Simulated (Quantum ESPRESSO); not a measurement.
Entries from a set of simulations; values are calculated unless marked as measured.

## K(100): thickness series by an ASE script

The cell holds 8 atoms: 8 K. Its edges and angles: a = 5.230 Å, b = 5.230 Å, c = 33.305 Å, α = 90.0°, β = 90.0°, γ = 90.0°. It derives from K. Vacuum lies along c.

```yaml
method: plane-wave DFT, PBE, GBRV ultrasoft pseudopotentials (and 1 further level or step)
program: Quantum ESPRESSO 7.5
settings_of_one_run: cutoff 40 Ry, smearing, Marzari-Vanderbilt smearing, smearing width 0.02 Ry, SCF threshold 1.00e-7, metal on, maxstep 100, builder bcc100, a 5.23, (3, 4, 5, 6, 7, 8) layers, vacuum 7.5, k 6, k2 6, gbrv-pbe-1.5 potentials, 6×6×1 k-mesh, assume isolated esm, esm bc bc1
cost: 2 runs, 41 min in all on 4 MPI ranks of Arm Neoverse V2, shared host (the runs of this entry)
notes: The slabs are cut from the bulk at the tabulated lattice constant and not relaxed; the surface energy comes from a straight line through the energies of all but the thinnest slab.
work_function_of_the_thickest_slab_pbe_gbrv_ultrasoft: 2.23 eV
unrelaxed_surface_energy_pbe_gbrv_ultrasoft: 0.12 J/m²
work_function_of_the_thickest_slab_pbe_sssp_efficiency: 2.24 eV
unrelaxed_surface_energy_pbe_sssp_efficiency: 0.12 J/m²
```

The thickest slab gives a work function of 2.23 eV and the series an unrelaxed surface energy of 0.12 J/m² (PBE, GBRV ultrasoft). The work function swings by 0.05 eV over 3 to 8 layers and by 0.00 eV over the last step; confined states crossing the Fermi level and the finite mesh both contribute.

[Logs are printed without paths, hosts, clocks, repeated set-up lines and the standing remarks that a program may print on its own settings, such as how far it seeks lower states.]

[Hosts, paths, dates, database ids (printed as entryN), source tags and the programs' standing remarks are cut or masked in the printed files.]

[Maps of the electrostatic potential energy from the unnamed code leave out the sawtooth potential of an applied field or a dipole correction, so their vacuum need not be flat; planar profiles and work functions include it.]
